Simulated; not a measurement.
Computed results, one entry a study.

```json
{"subject": "TlPdBrF2: relaxing a made-up structure", "lattice_ang": [[4.3467, 0.0133, 0.0133], [-0.0133, 4.3467, 0.0069], [-0.017, -0.0103, 5.1639]], "atoms": [["Tl", 0.9824, 0.005, 0.8625], ["Pd", 0.4823, 0.5049, 0.5296], ["Br", 0.4824, 0.505, 0.0386], ["F", 0.4823, 0.0049, 0.5323], ["F", 0.9823, 0.5048, 0.5323]], "method": "DFT, PBEsol, plane-wave PAW, files of the set soft_1, scalar-relativistic, no spin, cell and ions relaxed at zero pressure; PAW set soft_1", "program": "unnamed code", "settings": "cutoff 420 eV, 6×6×6 k-mesh, Fermi-Dirac occupations, smearing width 0.05 eV, PAW set soft 1", "cost": "1 run, 79 s in all on 4 threads of Arm Neoverse V2, shared host (the runs of this entry)", "notes": "Spin-orbit coupling is left out, which can matter for elements this heavy. The runs have no spin, and magnetism wasn’t tested.", "results": {"space_group_relaxed": "P4mm", "conventional_cell": "a = 4.347, b = 4.347, c = 5.164 Å; α = 90.0°, β = 90.0°, γ = 90.0°", "volume_per_atom": "19.51 Å³ (guess 20.67)"}}
```

[Logs are printed without paths, hosts, clocks, repeated set-up lines and the standing remarks that a program may print on its own settings, such as how far it seeks lower states.]

[Hosts, paths, dates, database ids (printed as entryN), source tags and the programs' standing remarks are cut or masked in the printed files.]
